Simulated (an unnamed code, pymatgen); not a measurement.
**What cell gives these lines?**

The list is the powder pattern of one crystalline phase, taken with Cu Kα (mean) X-rays, λ = 1.54184 Å. It contains Rb, Ge and F.

The pattern is calculated, not measured: kinematic powder X-ray diffraction, neutral independent atoms without anomalous dispersion, Lorentz-polarisation factor of an unpolarised beam without monochromator (pymatgen; isotropic B of 0.71 Å² (Rb), 0.72 Å² (Ge) and 0.73 Å² (F)). Listed are lines of intensity 1 or more between 5° and 90°.

| 2θ (°) | I |
| --- | --- |
| 28.523 | 100.0 |
| 35.121 | 9.3 |
| 40.778 | 43.5 |
| 50.515 | 38.3 |
| 59.036 | 24.9 |
| 66.851 | 15.7 |
| 70.583 | 2.0 |
| 74.232 | 7.4 |
| 81.351 | 17.2 |
| 88.338 | 3.3 |

Find the lattice, the cell and the symmetry.

Take 1/d² = (2 sin θ/λ)² for each line. The values are whole multiples N of one number, 0.051056 Å⁻², so the metric is cubic with N = h² + k² + l².

```
2θ (°)  1/d² (Å⁻²)   N  hkl  a = d√N (Å)
28.523     0.10211   2  110       4.4256
35.121     0.15317   3  111       4.4256
40.778     0.20423   4  200       4.4256
50.515     0.30634   6  211       4.4256
59.036     0.40845   8  220       4.4256
66.851     0.51057  10  310       4.4256
70.583     0.56162  11  311       4.4256
74.232     0.61268  12  222       4.4256
81.351     0.71479  14  321       4.4256
88.338     0.81690  16  400       4.4256
```

Cell: a = 4.4256 Å; volume 86.7 Å³.

In the true structure no condition holds for general hkl: the lattice is primitive. The space group sets no further condition on zones or rows. Absences alone leave P23, Pm-3, P432, P-43m and Pm-3m; intensities must choose among them. Among the listed lines only 111 and 311 break h+k+l=2n, so the primitive lattice rests on few lines. The listed lines don't settle it: they also obey conditions that the true group lacks (for one, 0kl: k+l=2n), since the lines that break them are weak, overlapped or out of range. Groups such as Pn-3, Pn-3m, P2_13 and P4_232, each with conditions of its own, can't be excluded from this list.

The lines alone don't give the cell's content. In the model, 1 formula unit of RbGeF3 fills the cell, 17.3 Å³ a site, density 4.12 g/cm³.

The structure behind the pattern is RbGeF₃ in Pm-3m (no. 221):

```
site  atom    x    y    z
  1a    Rb    0    0    0
  1b    Ge  1/2  1/2  1/2
  3c     F  1/2  1/2    0
```

A made-up structure: cell and coordinates come from a r2SCAN relaxation of a made-up starting structure.

Run times and hardware (RbGeF3), all on 4 threads of Intel Xeon Platinum 8375C at 2.90GHz (Ice Lake), shared host:

| program | run | level | atoms | k-mesh | cutoff | wall time |
| --- | --- | --- | --- | --- | --- | --- |
| pymatgen | X-ray powder pattern | – | – | – | – | 1.8 s |
| unnamed code | cell relaxation | r2SCAN | 5 | 6×6×6 | 500 eV | 9.5 s |

[Logs are printed without paths, hosts, clocks, repeated set-up lines and the standing remarks that a program may print on its own settings, such as how far it seeks lower states.]

[A formula made up here can match a known compound.]
